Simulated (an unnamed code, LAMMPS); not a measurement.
# InP with crystalline order left by the classical run (68 atoms) in motion, part 3 of 3

How do the atoms of InP with crystalline order left by the classical run (68 atoms) move, and what local order do they keep?

unnamed code; Kohn-Sham DFT, PBE, PAW (set soft_2), plane waves.

The cell: 34 In and 34 P. The quench rate of 20 K/ps far exceeds what a furnace or splat quench reaches. The starting topology of bonds comes from the classical model. The Brillouin zone is sampled at Γ only, in a cell whose shortest periodic width is 12 Å.

So far. Step 4 (Dynamics started at 300 K): Over the second half of 212 fs the temperature averages 373 K with swings of 26 K r.m.s. From first frame to last P has the largest mean square displacement, 0.25 Å² at the end; the farthest move is 0.92 Å. The mean temperature of 373 K lies well off the 300 K of the input, so the thermostat hasn't yet brought the run to equilibrium. The run spans 0.21 ps, too short for its means to be equilibrium values.

## Step 6: Single point at the last frame

The last frame is solved once more, with the analyses that the dynamics left out.

input.yaml reads:

```yaml
crystal:
  lattice:
    - [12.2062, 0.0, 0.0]
    - [0.0, 12.2062, 0.0]
    - [0.0, 0.0, 12.2062]
  atoms:
    - { symbol: In, position: [0.34127, 0.61952, 0.04673] }
    - { symbol: In, position: [0.50638, 0.87244, 0.22728] }
    - { symbol: In, position: [0.65632, 0.62888, 0.02788] }
    - { symbol: In, position: [0.67002, 0.63705, 0.36681] }
    - { symbol: In, position: [0.88125, 0.87945, 0.55053] }
    - { symbol: In, position: [0.19698, 0.38171, 0.17802] }
    - { symbol: In, position: [0.85907, 0.39964, 0.18793] }
    - { symbol: In, position: [0.51857, 0.39303, 0.17693] }
    - { symbol: In, position: [0.34026, 0.13248, 0.34747] }
    - { symbol: In, position: [0.44059, 0.85527, 0.86762] }
    - { symbol: In, position: [0.01409, 0.15061, 0.02868] }
    - { symbol: In, position: [0.4779, 0.38824, 0.83505] }
    - { symbol: In, position: [0.66614, 0.18384, 0.99142] }
    - { symbol: In, position: [0.16734, 0.88007, 0.50249] }
    - { symbol: In, position: [0.36346, 0.14282, 0.99796] }
    - { symbol: In, position: [0.02918, 0.14109, 0.35383] }
    - { symbol: In, position: [0.17914, 0.38095, 0.48665] }
    - { symbol: In, position: [0.64783, 0.63579, 0.66752] }
    - { symbol: In, position: [0.14881, 0.37696, 0.85863] }
    - { symbol: In, position: [0.32225, 0.60823, 0.69432] }
    - { symbol: In, position: [0.65626, 0.22263, 0.66978] }
    - { symbol: In, position: [0.68125, 0.15618, 0.32856] }
    - { symbol: In, position: [0.01495, 0.63455, 0.34076] }
    - { symbol: In, position: [0.49952, 0.38781, 0.50227] }
    - { symbol: In, position: [0.36335, 0.12404, 0.67924] }
    - { symbol: In, position: [0.96662, 0.16193, 0.67614] }
    - { symbol: In, position: [0.20622, 0.89036, 0.17632] }
    - { symbol: In, position: [0.13688, 0.88737, 0.86157] }
    - { symbol: In, position: [0.85149, 0.40341, 0.87488] }
    - { symbol: In, position: [0.84849, 0.3782, 0.49342] }
    - { symbol: In, position: [0.98606, 0.62272, 0.68716] }
    - { symbol: In, position: [0.32609, 0.6433, 0.36856] }
    - { symbol: In, position: [0.04744, 0.64062, 0.99607] }
    - { symbol: In, position: [0.86047, 0.88377, 0.19511] }
    - { symbol: P, position: [0.0356, 0.42816, 0.05116] }
    - { symbol: P, position: [0.99952, 0.42255, 0.35735] }
    - { symbol: P, position: [0.28184, 0.4097, 0.69998] }
    - { symbol: P, position: [0.52589, 0.1689, 0.82258] }
    - { symbol: P, position: [0.40312, 0.94112, 0.05629] }
    - { symbol: P, position: [0.47573, 0.17792, 0.51197] }
    - { symbol: P, position: [0.18286, 0.1681, 0.90255] }
    - { symbol: P, position: [0.34196, 0.4392, 0.33937] }
    - { symbol: P, position: [0.33128, 0.91941, 0.35046] }
    - { symbol: P, position: [0.89418, 0.19262, 0.21413] }
    - { symbol: P, position: [0.49808, 0.66092, 0.1761] }
    - { symbol: P, position: [0.0212, 0.94798, 0.67886] }
    - { symbol: P, position: [0.71014, 0.41281, 0.02456] }
    - { symbol: P, position: [0.50788, 0.67088, 0.81182] }
    - { symbol: P, position: [0.03847, 0.93544, 0.05615] }
    - { symbol: P, position: [0.80758, 0.17556, 0.5275] }
    - { symbol: P, position: [0.68, 0.94084, 0.31684] }
    - { symbol: P, position: [0.15039, 0.6556, 0.54016] }
    - { symbol: P, position: [0.52015, 0.18594, 0.14023] }
    - { symbol: P, position: [0.37035, 0.41006, 0.01713] }
    - { symbol: P, position: [0.13191, 0.18695, 0.53658] }
    - { symbol: P, position: [0.30406, 0.93399, 0.73967] }
    - { symbol: P, position: [0.85656, 0.191, 0.8902] }
    - { symbol: P, position: [0.95425, 0.39853, 0.68529] }
    - { symbol: P, position: [0.50919, 0.60613, 0.49913] }
    - { symbol: P, position: [0.64984, 0.432, 0.72702] }
    - { symbol: P, position: [0.81306, 0.65977, 0.21077] }
    - { symbol: P, position: [0.66172, 0.36249, 0.34791] }
    - { symbol: P, position: [0.87616, 0.62123, 0.86509] }
    - { symbol: P, position: [0.18844, 0.67506, 0.19066] }
    - { symbol: P, position: [0.21604, 0.67948, 0.89647] }
    - { symbol: P, position: [0.97693, 0.92559, 0.37619] }
    - { symbol: P, position: [0.80959, 0.68138, 0.54963] }
    - { symbol: P, position: [0.19839, 0.17924, 0.21603] }
kpoints:
  mp_grid: { grid: [1, 1, 1] }
hamiltonian:
  xc: pbe
scf:
  occupations: { method: fermi_dirac, width: 0.05 }
output:
  forces: true
  stress: true
  populations: true
  dos:
    method: { smearing: { sigma: 0.15 } }
    de: 0.1
    projected: { site_lists: { In: [In], P: [P] } }
  eigenvalues: true
  write_density: true
  write_potential: true
  volumetric_format: npy
```

Launch:

```bash
> dft run input.yaml --threads 4 --pin off --max-ram 8192MiB --backend cpu --events-out ev --progress --plain --runs-dir out
```

Numbers of over 12 decimals in the logs are rounded to 6 here.

Log:

```text
[...]
Crystal: 68 atoms, lattice volume = 1818.618 Å³
Basis set: ecut = 420 eV, 35585 PW (Γ), exchange–correlation on 180×180×180 points (8 copies of the dense FFT grid, shifted against one another)
Bands: 374, of which v1, the nominal top of the filled ones, is band 306 counted from 1 (305 counted from 0)
Symmetry: 1 space group operations
[...]
k-points: 1
[...]
SCF iter   1: F=—  HF=-216008.310877 eV  |F-HF|=—  |Δ(HF+E_count)|=         —  Δρ=3.68e-3  dr2=7.80e-1  ethr=1.77e-3  ⟨swp⟩=7.0  Hψ=1444  notcnv=0  defer=43
[...]
SCF iter  10: F=-216008.205819 eV  HF=-216008.205819 eV  |F-HF|=5.21e-8  |Δ(HF+E_count)|=   3.49e-8  Δρ=1.19e-6  dr2=7.43e-8  ethr=1.63e-11  ⟨swp⟩=20.0  Hψ=3246  notcnv=0
SCF 1 converged in 10 iterations: F = -216008.205819 eV  dr2 = 7.43e-8
[...]
WARN: The input density's exchange-correlation potential varies sharply where the density is thin. Do not read a vacuum level from v_tot or v_xc, or from such a field of the output density. On a cell that repeats whose density bears no net charge and no dipole along the vacuum's axis use v_es (v_loc + v_h of the components); [...]
SCF converged after 10 iterations
Free energy (F): -216008.205819 eV
[...]
Internal energy: -216008.036074 eV  (E = F + TS)
E sigma→0 (E₀):  -216008.120946 eV
Entropy (-TS):   -0.169745 eV (-2.496 meV/atom)
Fermi energy:    6.407113 eV
[...]
--- Forces (eV/Å), atoms counted from 1 ---
  atom   1  In     0.11911617    -0.14405598     0.09416907
  atom   2  In     0.18934185    -0.00083516    -0.21318400
  atom   3  In     0.30241334    -0.24368160     0.22324832
  atom   4  In     0.53424470     0.10121129    -0.16636984
  atom   5  In    -0.91860407    -0.31775764    -0.38569827
  atom   6  In     0.28778251     0.33900883     0.24936206
  atom   7  In    -0.32663020     0.23010163    -0.38228611
  atom   8  In    -0.10070426     0.39649408     0.14578472
  atom   9  In     0.71029159    -0.09843355     0.81472848
  atom  10  In     0.03506503     0.20250215     0.52850084
  atom  11  In    -0.31342392    -0.32661190     0.56373612
  atom  12  In    -0.40993990    -0.22806442    -0.03849796
  atom  13  In     0.21539270     0.43043420    -0.19772805
  atom  14  In    -0.20145401    -0.04624106     0.29126605
[...]
atom  67  P      0.12526479    -0.05531304    -0.01524615
  atom  68  P     -0.17623258    -0.45553168    -0.36816265
  max |Σ_I F_I| component: 3.85e-5 eV/Å
--- Stress (GPa, compression-positive) ---
       -0.564053      -0.026267       0.229080
       -0.026267      -0.934796      -0.110512
        0.229080      -0.110512      -1.103585
  P = ⅓ Tr σ = -0.8675 GPa (-8.675 kbar)
--- Band table (eV) ---
[...]
--- Löwdin populations: 68 sites ---
  site symbol       q [e]
     0     In     12.7091
     1     In     12.7364
     2     In     12.7395
[...]
67      P      5.2701
  spilling = 0.002716 (of n_electrons = 612.000000)
```

Run time: 25 s. Hardware: 4 threads of Arm Neoverse V2, shared host; peak memory 2.3 GiB.

The program notes that the exchange-correlation potential is rough where the density is thin.

Numbers from this run:

| Property | Result |
| --- | --- |
| free energy | -216008.2058 eV |
| free energy per atom | -3176.5913 eV/atom |
| SCF cycles | 10 |
| pressure | -0.8675 GPa |
| r.m.s. force component | 0.4019 eV/Å |
| longest force | 1.644 eV/Å |
| Fermi energy | 6.407 eV |
| levels partly filled by over 2 per cent | 3 |
| spilling of the projection | 0.002716 |

Length of the force by element:

| element | coordination | atoms | mean length of the force (eV/Å) | spread | least | most |
| --- | --- | --- | --- | --- | --- | --- |
| In | all | 34 | 0.597 | 0.289 | 0.205 | 1.33 |
| P | all | 34 | 0.646 | 0.335 | 0.138 | 1.64 |

Löwdin charges by element (they lack the spilled electrons, 0.024 e an atom on average):

| element | coordination | atoms | mean charge (e) | spread | least | most |
| --- | --- | --- | --- | --- | --- | --- |
| In | all | 34 | 0.296 | 0.0251 | 0.256 | 0.349 |
| P | all | 34 | -0.247 | 0.0254 | -0.324 | -0.190 |

Density of states as counts of states in windows of 1 eV (from the Fermi level), total and the larger projections:

| from (eV) | to (eV) | total | P p | In p | In s | P s | In d |
| --- | --- | --- | --- | --- | --- | --- | --- |
| -16 | -15 | 0.0 | 0.0 | 0.0 | 0.0 | 0.0 | 0.0 |
| -15 | -14 | 316.5 | 1.3 | 0.4 | 0.1 | 1.8 | 312.8 |
| -14 | -13 | 23.5 | 0.1 | 0.0 | 0.0 | 0.0 | 23.4 |
| -13 | -12 | 0.0 | 0.0 | 0.0 | 0.0 | 0.0 | 0.0 |
| -12 | -11 | 2.0 | 0.0 | 0.1 | 0.8 | 1.1 | 0.0 |
| -11 | -10 | 17.8 | 0.6 | 4.5 | 3.0 | 9.2 | 0.4 |
| -10 | -9 | 37.0 | 0.7 | 9.2 | 2.8 | 23.1 | 1.2 |
| -9 | -8 | 11.2 | 0.1 | 1.9 | 0.4 | 8.3 | 0.5 |
| -8 | -7 | 0.0 | 0.0 | 0.0 | 0.0 | 0.0 | 0.0 |
| -7 | -6 | 0.1 | 0.0 | 0.0 | 0.0 | 0.0 | 0.0 |
| -6 | -5 | 29.8 | 13.0 | 1.7 | 13.2 | 1.6 | 0.2 |
| -5 | -4 | 25.7 | 10.9 | 2.8 | 9.5 | 2.2 | 0.1 |
| -4 | -3 | 25.8 | 13.4 | 6.3 | 3.6 | 2.2 | 0.1 |
| -3 | -2 | 29.5 | 18.1 | 8.6 | 1.7 | 0.8 | 0.1 |
| -2 | -1 | 48.4 | 34.0 | 10.6 | 2.1 | 1.0 | 0.3 |
| -1 | 0 | 44.4 | 33.2 | 6.7 | 2.4 | 1.4 | 0.3 |
| 0 | 1 | 18.8 | 9.5 | 3.7 | 4.3 | 0.7 | 0.1 |
| 1 | 2 | 28.1 | 9.8 | 8.3 | 7.1 | 1.7 | 0.1 |
| 2 | 3 | 27.7 | 7.2 | 11.4 | 4.6 | 2.5 | 0.1 |
| 3 | 4 | 38.6 | 7.7 | 19.6 | 3.9 | 2.5 | 0.1 |

The levels nearest the highest filled one (over half full), pooled over k-points and spins:

| level less the highest filled one (eV) | occupation |
| --- | --- |
| -0.338 | 2.00 |
| -0.275 | 2.00 |
| -0.190 | 1.98 |
| -0.182 | 1.97 |
| -0.134 | 1.93 |
| 0 | 1.33 |
| 0.0593 | 0.755 |
| 0.234 | 0.036 |
| 0.431 | 0.001 |
| 0.664 | 0 |
| 0.715 | 0 |
| 0.839 | 0 |

Electrostatic potential energy in the ac plane at fractional y = 0.178, with atoms of In and P within 0.2 Å of it. With pseudopotentials it is smooth inside the atoms' cores, unlike the true potential.

Ten even steps from '0' (-57 eV) to '9' (10 eV), each cell a mean:
```
5578876788743468999963334799888986
8998610268876789999986557887324799
9998500158999999866789999985001699
9999864689999998400379999997424799
9999999999999998400279999999989999
8999999999998899855789899999999887
5799999999865689999986568999998543
3689999999754478999864346899997422
4799999999865689999975457899998533
8987568999998888889998788876789877
9972004899999973247999999720158999
9972005899999840005999999610048999
9997668999999973237999999864589999
7789999999888998889999989999999998
4457999998655789999997556899999986
3346999997433589999985333589999985
5568998888655789999985333589999887
8899863358888999999998666899853478
9999720027999999988999999999610048
9999851148999998522589999999731269
9999988889999997200279999999987899
6689999999999998523689999999999987
3358999999865679988886557899999964
3358999998633358999963334799999863
```
Columns run along a (12.2 Å; values clipped at the 3rd and 97th percentile), rows up along c (12.2 Å). Atoms in or near the plane, at fractional coordinates: In at (0.67, 0.99), In at (0.97, 0.68), P at (0.53, 0.82), P at (0.48, 0.51), P at (0.18, 0.90), P at (0.89, 0.21), P at (0.81, 0.53), P at (0.52, 0.14), P at (0.13, 0.54), P at (0.86, 0.89), P at (0.20, 0.22).

Valence density in the ac plane at fractional y = 0.178, with atoms of In and P within 0.2 Å of it. It is the smooth field of the valence electrons, not physical close to the nuclei.

Values in units of 1e0 e/Å³, 13 rows by 16 columns, each cell a mean:
```
0.8 0.4 0.5 0.5 0.5 1.7 1.5 0.2 0.2 0.6 4.5 2.5 0.4 0.5 0.5 0.5
0.1 0.2 0.5 0.5 0.3 0.1 0.1 0.4 0.5 0.5 0.2 0.2 0.4 0.5 0.5 0.2
0.1 0.1 0.2 0.2 0.1 0.1 0.2 0.5 0.4 0.6 0.2 0.1 0.1 0.3 0.3 0.2
1.1 0.1 0.0 0.0 0.1 0.8 0.7 0.3 0.3 0.5 1.2 0.5 0.1 0.1 0.7 3.5
1.6 0.3 0.2 0.1 0.2 1.0 0.9 0.2 0.1 0.5 2.3 0.9 0.2 0.2 1.0 5.3
0.3 0.6 0.5 0.4 0.1 0.1 0.4 0.5 0.5 0.2 0.2 0.4 0.5 0.5 0.4 0.3
0.2 0.6 0.5 0.3 0.1 0.1 0.4 0.4 0.6 0.2 0.1 0.3 0.5 0.5 0.3 0.1
1.2 0.6 0.2 0.1 0.2 0.7 0.4 0.3 0.2 0.1 0.4 0.5 0.3 0.2 0.1 0.3
3.6 1.2 0.2 0.2 0.6 2.6 0.8 0.1 0.1 0.3 4.1 4.4 0.4 0.1 0.2 0.7
0.4 0.3 0.5 0.5 0.5 0.4 0.2 0.1 0.2 0.2 1.0 1.1 0.2 0.5 0.5 0.6
0.1 0.2 0.5 0.5 0.4 0.1 0.1 0.4 0.5 0.4 0.1 0.1 0.1 0.5 0.5 0.5
0.8 0.2 0.2 0.2 0.1 0.1 0.2 0.6 0.5 0.5 0.2 0.1 0.1 0.1 0.3 0.5
5.3 0.9 0.2 0.1 0.3 2.3 2.0 0.3 0.3 0.6 4.4 2.4 0.2 0.1 0.2 1.8
```
Columns run along a (12.2 Å), rows up along c (12.2 Å). Atoms in or near the plane, at fractional coordinates: In at (0.67, 0.99), In at (0.97, 0.68), P at (0.53, 0.82), P at (0.48, 0.51), P at (0.18, 0.90), P at (0.89, 0.21), P at (0.81, 0.53), P at (0.52, 0.14), P at (0.13, 0.54), P at (0.86, 0.89), P at (0.20, 0.22).

Mean Löwdin charges: In +0.30, P -0.25 e. Charges this small depend on the projection, at times even in sign. Within 0.4 eV of the Fermi level the largest share is P p (76 % of the projected weight).

A closer look about P65, which bears the longest force: 11 atoms, nearest first, numbered in the order of the input, with positions taken from that point.

| atom | x | y | z | distance (Å) | bonds | Löwdin charge (e) | Fx | Fy | Fz (eV/Å) |
| --- | --- | --- | --- | --- | --- | --- | --- | --- | --- |
| P65 | 0.00 | 0.00 | 0.00 | 0.00 | 4 | -0.28 | 0.63 | 0.66 | -1.37 |
| In33 | -2.06 | -0.47 | 1.22 | 2.44 | 4 | 0.28 | -0.96 | -0.74 | 0.54 |
| In1 | 1.53 | -0.73 | 1.83 | 2.50 | 4 | 0.29 | 0.12 | -0.14 | 0.09 |
| In28 | -0.97 | 2.54 | -0.43 | 2.75 | 4 | 0.28 | -0.13 | 0.11 | 0.14 |
| In20 | 1.30 | -0.87 | -2.47 | 2.92 | 5 | 0.29 | -0.23 | 1.02 | 0.47 |
| In10 | 2.74 | 2.15 | -0.35 | 3.50 | 3 | 0.34 | 0.04 | 0.20 | 0.53 |
| P64 | -0.34 | -0.05 | 3.59 | 3.61 | 5 | -0.27 | -0.72 | 0.08 | 0.88 |
| P48 | 3.56 | -0.10 | -1.03 | 3.71 | 4 | -0.25 | -0.19 | -0.23 | 0.43 |
| P56 | 1.07 | 3.11 | -1.91 | 3.80 | 3 | -0.24 | -0.56 | 0.20 | -0.87 |
| In19 | -0.82 | -3.69 | -0.46 | 3.81 | 4 | 0.32 | 0.03 | -0.16 | 0.45 |
| In31 | -2.81 | -0.69 | -2.55 | 3.86 | 4 | 0.28 | -0.12 | -0.24 | -0.73 |

The column of bonds counts only the pairs In-P within 3.31 Å; other neighbours, such as metal atoms beside each other in a compound, aren't counted, and periodic images can show an atom twice.

## Step 7: Outcome

```yaml
mean_temperature_second_half: 373 K
temperature_swing_second_half: 26.3 K
mean_pressure_second_half: -1.577 GPa
free_energy_per_atom: -3176.5913 eV/atom
pressure: -0.8675 GPa
r_m_s_force_component: 0.4019 eV/Å
wall_time_of_the_3_dft_runs: 22 min
```

What this shows: Over the second half of 212 fs the temperature averages 373 K with swings of 26 K r.m.s. The mean temperature of 373 K lies well off the 300 K of the input, so the thermostat hasn't yet brought the run to equilibrium. The run spans 0.21 ps, too short for its means to be equilibrium values. Counting bands leaves a spacing of only 0.059 eV (at Γ alone), which the smearing bridges: 3 levels are partly filled by over 2 %, so a gap, if any, is small at this level.

What to keep in mind: The pressure of a single frame lacks the kinetic term, about 0.19 GPa here.

[Logs are printed without paths, hosts, clocks, repeated set-up lines and the standing remarks that a program may print on its own settings, such as how far it seeks lower states.]

[Hosts, paths, dates, database ids (printed as entryN), source tags and the programs' standing remarks are cut or masked in the printed files.]
